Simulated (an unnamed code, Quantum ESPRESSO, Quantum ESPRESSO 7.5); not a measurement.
# Band edges of honeycomb GeS, 1 layer under strain

Wanted: deformation of the bands of honeycomb GeS, 1 layer, driven from Python.

Program: Quantum ESPRESSO 7.5. Level of theory: plane-wave DFT, PBE, GBRV ultrasoft pseudopotentials (geometry by the unnamed code with PAW datasets; geometry under PBE). Results are calculated unless marked as measured.

## 1. Set-up

The cell holds 2 atoms: 1 S and 1 Ge. Its edges and angles: a = 3.490 Å, b = 3.490 Å, c = 16.360 Å, α = 90.0°, β = 90.0°, γ = 120.0°. It derives from GeS. Vacuum lies along c.

This sheet is a model structure: its symmetry is held, and its stability is not tested here.

## 2. Relaxation with the unnamed code

The geometry comes first, from a plane-wave PAW code, so that the later runs on this slab share one structure.

File input.yaml:

```yaml
crystal:
  lattice:
    - [3.49, 0.0, 0.0]
    - [-1.745, 3.0224286592, 0.0]
    - [0.0, 0.0, 16.36]
  atoms:
    - { symbol: S, position: [0.6666666667, 0.3333333333, 0.4584352078] }
    - { symbol: Ge, position: [0.3333333333, 0.6666666667, 0.5415647922] }
kpoints:
  mp_grid: { grid: [12, 12, 1] }
hamiltonian:
  xc: pbe
scf:
  occupations: { method: fermi_dirac, width: 0.05 }
  convergence: { dr2_threshold: 1.0e-08 }
efield:
  axis: 3
  dipole_correction: true
  ramp_position: 0.97
  ramp_width: 0.04
relax:
  f_tol: 0.01
  cell: { fix: [c, alpha, beta] }
output:
  write_potential: true
  write_density: true
  volumetric_format: npy
```

On the command line:

```console
> dft run input.yaml --threads 2 --pin off --max-ram 4096MiB --backend cpu --events-out ev --progress --plain --runs-dir out
```

Numbers of over 12 decimals in the logs are rounded to 6 here.

What it wrote:

```text
Warning: relax.cell: scf.convergence.dr2_threshold = 1e-8 eV is looser than the 2e-10 eV advised for a relaxation that steers and ends on the stress (1e-10 eV for each atom of the cell: 2). What an SCF threshold leaves in a stress goes as its square root, and in the free energy as the threshold itself, and one threshold admits the most on a small cell: [figures from the program's tests cut] Set scf.convergence.dr2_threshold to 2e-10 eV or tighter. The threshold is an SCF's pass mark: one that does not reach it within its budget of iterations ends unconverged, or closes short of it on a stop that the run arms, and scf.convergence.dr2_threshold's page says what that costs each kind of run
Engine: dft, aarch64-unknown-linux-gnu
Pseudopotentials: kind: paw
Pseudopotential: S, paw, valence charge 6, recommended cutoff 420 eV (normal), S.paw
Pseudopotential: Ge, paw, valence charge 14, recommended cutoff 420 eV (normal), Ge.paw
Functional definition: PBE
  parameter kappa = 0.804
  parameter beta = 0.066725
  exchange = pbe_x(kappa = kappa, mu = beta*pi^2/3)
  correlation = pbe_c(beta = beta)
Crystal: 2 atoms, lattice volume = 172.570 Å³
Basis set: ecut = 420 eV, 3349 PW (Γ), exchange–correlation on 48×48×240 points (8 copies of the dense FFT grid, shifted against one another)
Bands: 14, of which v1, the nominal top of the filled ones, is band 10 counted from 1 (9 counted from 0)
Symmetry: 6 space group operations
Space group: P3m1 (ITA 156), of the structure as read, at distance tolerance 5.6e-5 Å
k-points: 19 of 144 (time reversal used)
Non-local potential: S, projectors of the file, l = 0: 2, l = 1: 2, l = 2: 2
Non-local potential: Ge, projectors of the file, l = 0: 2, l = 1: 2, l = 2: 3, l = 3: 1
PAW form: soft (Blöchl's): semilocal exchange-correlation on the pseudo side does not see the compensation charge
PAW one-centre angular grid: S, 110 points (default); XC on 64 Gauss nodes
PAW one-centre angular grid: Ge, 590 points (default); XC on 64 Gauss nodes
Initial density: superposition of atomic densities (neutral atoms: chi_scale 0, normalization atom), corrected by the library's trained network
Initial wavefunctions: pseudopotential atomic-orbital guess
Functional: x = pbe(κ = 0.804, μ = 0.219515), c = pbe(β = 0.066725)
SCF iter   1: F=—  HF=-5197.473098 eV  |F-HF|=—  |Δ(HF+E_count)|=         —  Δρ=1.28e-3  dr2=4.88e-3  ethr=1.77e-3  p=0.076 e·Å  D=7.93e-2 V/Å  ΔV_dip=-1.30 eV  dr2_dipole=1.36e-3  V_vac-E_F(+/−)=4.28/5.57 eV  ⟨swp⟩=6.7  Hψ=1702  notcnv=0
efield: sawtooth ramp at fractional position 0.9700 (set: `efield.ramp_position`, or a place that a band, a saddle search or an elastic batch's reference lends), width 0.0400; the density the first Hamiltonian is built on has a dipole p = 0.076 e·Å; the dipole correction subtracts the counter field D = 7.93e-2 V/Å, which shifts the + side's vacuum level by -1.30 eV against the − side's; the planar-averaged density in the ramp window peaks in size at 1.1e-4 e/Å³
preconditioner: auto → none  [insulator: Δε(μ)=2.535 eV  Ē_g=9.880 eV  σ=0.050 eV  W_gap=1.00  n_scr=8 (ndim 8)  ℏωp=8.9 eV  f_vac=0.680  D(μ)=0.00/eV (n_scr^D=0)  ε∞_Penn≈1.8]
SCF iter   2: F=—  HF=-5197.474152 eV  |F-HF|=—  |Δ(HF+E_count)|=   1.05e-3  Δρ=9.27e-4  dr2=6.67e-3  ethr=2.44e-5  p=0.050 e·Å  D=5.25e-2 V/Å  ΔV_dip=-0.86 eV  dr2_dipole=5.93e-4  V_vac-E_F(+/−)=4.52/5.38 eV  ⟨swp⟩=2.9  Hψ=673  notcnv=0
SCF iter   3: F=—  HF=-5197.474853 eV  |F-HF|=—  |Δ(HF+E_count)|=   7.01e-4  Δρ=8.61e-4  dr2=7.74e-3  ethr=2.44e-5  p=0.061 e·Å  D=6.38e-2 V/Å  ΔV_dip=-1.04 eV  dr2_dipole=2.55e-3  V_vac-E_F(+/−)=4.41/5.45 eV  ⟨swp⟩=2.2  Hψ=401  notcnv=0
SCF iter   4: F=—  HF=-5197.473642 eV  |F-HF|=—  |Δ(HF+E_count)|=   1.21e-3  Δρ=2.59e-4  dr2=1.15e-4  ethr=2.44e-5  p=0.050 e·Å  D=5.24e-2 V/Å  ΔV_dip=-0.86 eV  dr2_dipole=4.35e-5  V_vac-E_F(+/−)=4.49/5.35 eV  ⟨swp⟩=2.0  Hψ=316  notcnv=0
SCF iter   5: F=—  HF=-5197.473840 eV  |F-HF|=—  |Δ(HF+E_count)|=   1.98e-4  Δρ=5.81e-5  dr2=5.81e-6  ethr=5.76e-7  p=0.044 e·Å  D=4.63e-2 V/Å  ΔV_dip=-0.76 eV  dr2_dipole=7.89e-8  V_vac-E_F(+/−)=4.53/5.28 eV  ⟨swp⟩=2.0  Hψ=404  notcnv=0
SCF iter   6: F=—  HF=-5197.473854 eV  |F-HF|=—  |Δ(HF+E_count)|=   1.41e-5  Δρ=1.04e-5  dr2=2.07e-7  ethr=2.90e-8  p=0.044 e·Å  D=4.60e-2 V/Å  ΔV_dip=-0.75 eV  dr2_dipole=8.75e-9  V_vac-E_F(+/−)=4.53/5.28 eV  ⟨swp⟩=3.1  Hψ=546  notcnv=0
SCF iter   7: F=—  HF=-5197.473854 eV  |F-HF|=—  |Δ(HF+E_count)|=   9.19e-8  Δρ=3.09e-6  dr2=1.60e-8  ethr=1.04e-9  p=0.044 e·Å  D=4.60e-2 V/Å  ΔV_dip=-0.75 eV  dr2_dipole=1.85e-11  V_vac-E_F(+/−)=4.53/5.28 eV  ⟨swp⟩=2.0  Hψ=456  notcnv=0
SCF iter   8: F=-5197.473854 eV  HF=-5197.473854 eV  |F-HF|=1.40e-8  |Δ(HF+E_count)|=   3.01e-8  Δρ=1.09e-6  dr2=2.05e-9  ethr=5.00e-11  p=0.044 e·Å  D=4.60e-2 V/Å  ΔV_dip=-0.75 eV  dr2_dipole=3.15e-13  V_vac-E_F(+/−)=4.53/5.28 eV  ⟨swp⟩=8.9  Hψ=1558  notcnv=0
SCF 1 converged in 8 iterations: F = -5197.473854 eV  dr2 = 2.05e-9
  greatest PAW one-centre occupation: 0.998 electrons in one spin orbital (limit 2), on the Ge atom at site 1 (counted from 0), in its partial waves of l = 2
relax step   1: F+E_penalty+E_count = -5197.47385434 eV  Δ(F+E_penalty+E_count) = +0.000e0 eV  max|allowed force component| = 5.868e-2 eV/Å  Δτ_max = 0.0000 Å  P = -0.048 GPa  Ω = 172.570 Å³  fix = [c, alpha, beta]  reactions: c -0.074 GPa  (8 SCF iters, accepted)
Crystal: 2 atoms, lattice volume = 172.795 Å³
Basis set: ecut = 420 eV, 3361 PW (Γ), exchange–correlation on 48×48×240 points (8 copies of the dense FFT grid, shifted against one another)
Initial density: handed on by an earlier stage of this run
Initial wavefunctions: those handed on with the density
iter 1 solved again at ethr=1.04e-6 eV; its pass at ethr=3.10e-3 eV (dr2=2.07e-4 eV) is discarded
SCF iter   1: F=—  HF=-5197.474007 eV  |F-HF|=—  |Δ(HF+E_count)|=         —  Δρ=1.92e-4  dr2=2.14e-4  ethr=1.04e-6  p=0.044 e·Å  D=4.60e-2 V/Å  ΔV_dip=-0.75 eV  dr2_dipole=3.39e-5  V_vac-E_F(+/−)=4.52/5.27 eV  ⟨swp⟩=2.2  Hψ=1635  notcnv=0
efield: sawtooth ramp at fractional position 0.9700 (set: `efield.ramp_position`, or a place that a band, a saddle search or an elastic batch's reference lends), width 0.0400; the density the first Hamiltonian is built on has a dipole p = 0.044 e·Å; the dipole correction subtracts the counter field D = 4.60e-2 V/Å, which shifts the + side's vacuum level by -0.75 eV against the − side's; the planar-averaged density in the ramp window peaks in size at 1.3e-5 e/Å³
[...]
preconditioner: auto → none  [insulator: Δε(μ)=2.518 eV  Ē_g=9.923 eV  σ=0.050 eV  W_gap=1.00  n_scr=8 (ndim 8)  ℏωp=8.9 eV  f_vac=0.680  D(μ)=0.00/eV (n_scr^D=0)  ε∞_Penn≈1.8]
SCF iter   2: F=—  HF=-5197.474005 eV  |F-HF|=—  |Δ(HF+E_count)|=   2.51e-6  Δρ=8.46e-5  dr2=7.37e-5  ethr=9.59e-8  p=0.044 e·Å  D=4.61e-2 V/Å  ΔV_dip=-0.75 eV  dr2_dipole=1.76e-5  V_vac-E_F(+/−)=4.53/5.28 eV  ⟨swp⟩=3.0  Hψ=462  notcnv=0
SCF iter   3: F=—  HF=-5197.473993 eV  |F-HF|=—  |Δ(HF+E_count)|=   1.16e-5  Δρ=2.92e-5  dr2=5.75e-6  ethr=9.59e-8  p=0.043 e·Å  D=4.50e-2 V/Å  ΔV_dip=-0.74 eV  dr2_dipole=1.15e-6  V_vac-E_F(+/−)=4.54/5.27 eV  ⟨swp⟩=2.0  Hψ=318  notcnv=0
SCF iter   4: F=—  HF=-5197.473999 eV  |F-HF|=—  |Δ(HF+E_count)|=   5.84e-6  Δρ=1.01e-5  dr2=1.28e-7  ethr=2.87e-8  p=0.043 e·Å  D=4.52e-2 V/Å  ΔV_dip=-0.74 eV  dr2_dipole=1.04e-8  V_vac-E_F(+/−)=4.53/5.27 eV  ⟨swp⟩=1.7  Hψ=287  notcnv=0
SCF iter   5: F=-5197.473999 eV  HF=-5197.473999 eV  |F-HF|=3.44e-10  |Δ(HF+E_count)|=   1.17e-8  Δρ=2.44e-6  dr2=4.51e-9  ethr=5.00e-11  p=0.043 e·Å  D=4.52e-2 V/Å  ΔV_dip=-0.74 eV  dr2_dipole=1.25e-10  V_vac-E_F(+/−)=4.53/5.27 eV  ⟨swp⟩=7.6  Hψ=1724  notcnv=0
SCF 3 converged in 5 iterations: F = -5197.473999 eV  dr2 = 4.51e-9
relax step   3: F+E_penalty+E_count = -5197.47399919 eV  Δ(F+E_penalty+E_count) = -4.580e-5 eV  max|allowed force component| = 1.630e-3 eV/Å  Δτ_max = 0.0014 Å  P = -0.007 GPa  Ω = 172.626 Å³  energy of the carried Pulay correction = -1.627e-6 eV  fix = [c, alpha, beta]  reactions: c -0.002 GPa  (5 SCF iters, accepted)
Initial wavefunctions: pseudopotential atomic-orbital guess (no wavefunctions were taken with the density)
iter 1 solved again at ethr=3.15e-7 eV; its pass at ethr=3.10e-3 eV (dr2=6.30e-5 eV) is discarded
SCF iter   1: F=—  HF=-5197.472069 eV  |F-HF|=—  |Δ(HF+E_count)|=         —  Δρ=1.04e-4  dr2=4.43e-7  ethr=3.15e-7  p=0.043 e·Å  D=4.52e-2 V/Å  ΔV_dip=-0.74 eV  dr2_dipole=1.64e-9  V_vac-E_F(+/−)=4.53/5.27 eV  ⟨swp⟩=3.5  Hψ=2432  notcnv=0
efield: sawtooth ramp at fractional position 0.9700 (set: `efield.ramp_position`, or a place that a band, a saddle search or an elastic batch's reference lends), width 0.0400; the density the first Hamiltonian is built on has a dipole p = 0.043 e·Å; the dipole correction subtracts the counter field D = 4.52e-2 V/Å, which shifts the + side's vacuum level by -0.74 eV against the − side's; the planar-averaged density in the ramp window peaks in size at 1.4e-5 e/Å³
preconditioner: auto → none  [insulator: Δε(μ)=2.519 eV  Ē_g=9.911 eV  σ=0.050 eV  W_gap=1.00  n_scr=8 (ndim 8)  ℏωp=8.9 eV  f_vac=0.680  D(μ)=0.00/eV (n_scr^D=0)  ε∞_Penn≈1.8]
SCF iter   2: F=—  HF=-5197.473277 eV  |F-HF|=—  |Δ(HF+E_count)|=   1.21e-3  Δρ=5.21e-5  dr2=1.24e-7  ethr=2.22e-9  p=0.043 e·Å  D=4.52e-2 V/Å  ΔV_dip=-0.74 eV  dr2_dipole=1.42e-9  V_vac-E_F(+/−)=4.53/5.27 eV  ⟨swp⟩=3.4  Hψ=565  notcnv=0
SCF iter   3: F=—  HF=-5197.473887 eV  |F-HF|=—  |Δ(HF+E_count)|=   6.10e-4  Δρ=1.53e-5  dr2=5.17e-8  ethr=6.18e-10  p=0.043 e·Å  D=4.52e-2 V/Å  ΔV_dip=-0.74 eV  dr2_dipole=6.67e-9  V_vac-E_F(+/−)=4.53/5.27 eV  ⟨swp⟩=3.2  Hψ=458  notcnv=0
SCF iter   4: F=—  HF=-5197.473987 eV  |F-HF|=—  |Δ(HF+E_count)|=   1.00e-4  Δρ=5.39e-6  dr2=2.20e-7  ethr=2.59e-10  p=0.043 e·Å  D=4.52e-2 V/Å  ΔV_dip=-0.74 eV  dr2_dipole=5.15e-8  V_vac-E_F(+/−)=4.53/5.27 eV  ⟨swp⟩=3.4  Hψ=445  notcnv=0  recentre
SCF iter   5: F=—  HF=-5197.473966 eV  |F-HF|=—  |Δ(HF+E_count)|=   2.10e-5  Δρ=6.72e-6  dr2=2.23e-8  ethr=2.59e-10  p=0.043 e·Å  D=4.52e-2 V/Å  ΔV_dip=-0.74 eV  dr2_dipole=4.34e-9  V_vac-E_F(+/−)=4.53/5.27 eV  ⟨swp⟩=2.3  Hψ=329  notcnv=0
SCF iter   6: F=-5197.474000 eV  HF=-5197.473997 eV  |F-HF|=3.61e-6  |Δ(HF+E_count)|=   3.03e-5  Δρ=1.48e-6  dr2=1.37e-9  ethr=5.00e-11  p=0.043 e·Å  D=4.52e-2 V/Å  ΔV_dip=-0.74 eV  dr2_dipole=2.39e-10  V_vac-E_F(+/−)=4.53/5.27 eV  ⟨swp⟩=9.4  Hψ=1837  notcnv=0
SCF 4 converged in 6 iterations: F = -5197.474000 eV  dr2 = 1.37e-9
relax step   4: F+E_penalty+E_count = -5197.47400024 eV  Δ(F+E_penalty+E_count) = -1.053e-6 eV  max|allowed force component| = 1.644e-3 eV/Å  Δτ_max = 0.0000 Å  P = -0.007 GPa  Ω = 172.626 Å³  fix = [c, alpha, beta]  reactions: c -0.002 GPa  stress off target by 9.32e-3 GPa on what of the cell is left free  SCF on the basis re-selected at this cell (its energy is not comparable with the rows above)  (6 SCF iters)
basis re-selected at this cell: Δ(F+E_penalty+E_count) = -1.053e-6 eV, ΔP = -0.000 GPa vs the last step (what re-selecting the basis moved, of the pressure what is left beyond the Pulay correction that the steps carried, after the strain that the cell walked since its last selection, with what the two solves' SCF thresholds leave and, on support functions, any second-order correction that the steps lacked; it is no m [...]
WARN: The input density's exchange-correlation potential varies sharply where the density is thin. Do not read a vacuum level from v_tot or v_xc, or from such a field of the output density. On a cell that repeats whose density bears no net charge and no dipole along the vacuum's axis use v_es (v_loc + v_h of the components); under efield.dipole_correction with no amplitude use v_es + v_field, which holds any external [...]
SCF converged after 6 iterations
Free energy (F): -5197.474000 eV
Harris-Foulkes:  -5197.473997 eV  (|F-HF|=3.61e-6)
Internal energy: -5197.474000 eV  (E = F + TS)
E sigma→0 (E₀):  -5197.474000 eV
Fermi energy:    -1.831778 eV
Dipole field:    D = 0.045191 V/Å  (p = 0.043112 e·Å, saw-weighted, corrected)
Work function:   Φ+ = 4.5339 eV   Φ− = 5.2732 eV
Levels:          The Fermi level and band energies are counted from a zero that moves with the ramp; work functions are not
--- Per-component energies (eV) ---
  E_band       = -344.872605
  E_kinetic    = 215.163684
  E_local      = -9013.517076  (includes V_loc(G=0)·N_el)
  E_nonlocal   = 443.740553
  E_hartree    = 4235.437648
  E_xc         = -171.575085
  E_vxc        = -150.285763  (∫ρ·V_xc dr)
  E_paw        = -2616.139553  (= ΣΔE_a)
  E_vpaw       = -310.459613  (= ΣTr[D̂ρ^β])
  E_aug_tail   = 0.000303  (compensation charges beyond the density's cutoff)
  E_efield     = 0.000974  (sawtooth field / dipole correction)
  E_vefield    = -0.390833  (∫n·V_field dr)
  E_ewald      = 1709.414552
  E_smearing   = -0.000000  (= −TS)
  E_closure    = 0.000000  (closes the sum)
  Σ components = -5197.474000   (vs F -5197.474000, Δ=0.00e0)
--- Forces (eV/Å), atoms counted from 1 ---
  atom   1  S      0.00000000     0.00000000     0.00164199
  atom   2  Ge     0.00000000    -0.00000000    -0.00164697
  max |Σ_I F_I| component: 4.97e-6 eV/Å
--- Stress (GPa, compression-positive) ---
       -0.009318      -0.000000       0.000000
       -0.000000      -0.009318       0.000000
        0.000000       0.000000      -0.002000
  P = ⅓ Tr σ = -0.0069 GPa (-0.069 kbar)
--- Band table (eV; the first three rows and the last of 19) ---
  k-point 0: bands = [... 6 lower, -9.2776, -3.5059, -3.5059, -3.3960, -0.0698, 2.0814, 2.0814, 2.4248]
  k-point 1: bands = [... 6 lower, -9.2435, -4.1054, -3.6299, -3.3002, 0.2839, 1.8384, 2.2039, 2.5660]
  k-point 2: bands = [... 6 lower, -9.1832, -5.1576, -3.9351, -3.1908, 0.3010, 1.8433, 2.4473, 2.9630]
  k-point 18: bands = [... 6 lower, -10.3270, -7.0967, -5.2850, -3.8073, -0.4199, 1.7731, 2.7416, 5.9254]
--- Relaxed structure (3 steps of the walk, 3 accepted, 1 SCFs on fresh bases) ---
  F+E_penalty+E_count = -5197.47400024 eV   max|allowed force component| = 1.644e-3 eV/Å   (the final SCF, on the basis selected at the relaxed cell)
  cell:  # Å, volume = 172.6261 Å³
    - [3.490569, 0.0, 0]
    - [-1.745284, 3.022921, 0]
    - [0, 0, 16.36]
  atoms:
    - { symbol: S, position: [0.666667, 0.333333, 0.458591] }
    - { symbol: Ge, position: [0.333333, 0.666667, 0.541409] }
```

It took 6.4 s on 2 threads of Arm Neoverse V2, shared host; peak memory 0.39 GiB.

Little changed from the start: no atom moved by 0.005 Å and no cell edge by 0.1 %.

Read from the output:

| Property | Result |
| --- | --- |
| free energy | -5197.4740 eV |
| Fermi energy | -1.832 eV |
| gap by band count | 2.519 eV |
| symmetry operations | 6 |
| dipole along the normal | 0.04311 e·Å |
| vacuum level at the upper face over a Fermi level inside the gap | 4.534 eV |
| vacuum level at the lower face over a Fermi level inside the gap | 5.273 eV |

(Part 1 of 2 ends here.)

[Logs are printed without paths, hosts, clocks, repeated set-up lines and the standing remarks that a program may print on its own settings, such as how far it seeks lower states.]

[Hosts, paths, dates, database ids (printed as entryN), source tags and the programs' standing remarks are cut or masked in the printed files.]

[Maps of the electrostatic potential energy from the unnamed code leave out the sawtooth potential of an applied field or a dipole correction, so their vacuum need not be flat; planar profiles and work functions include it.]
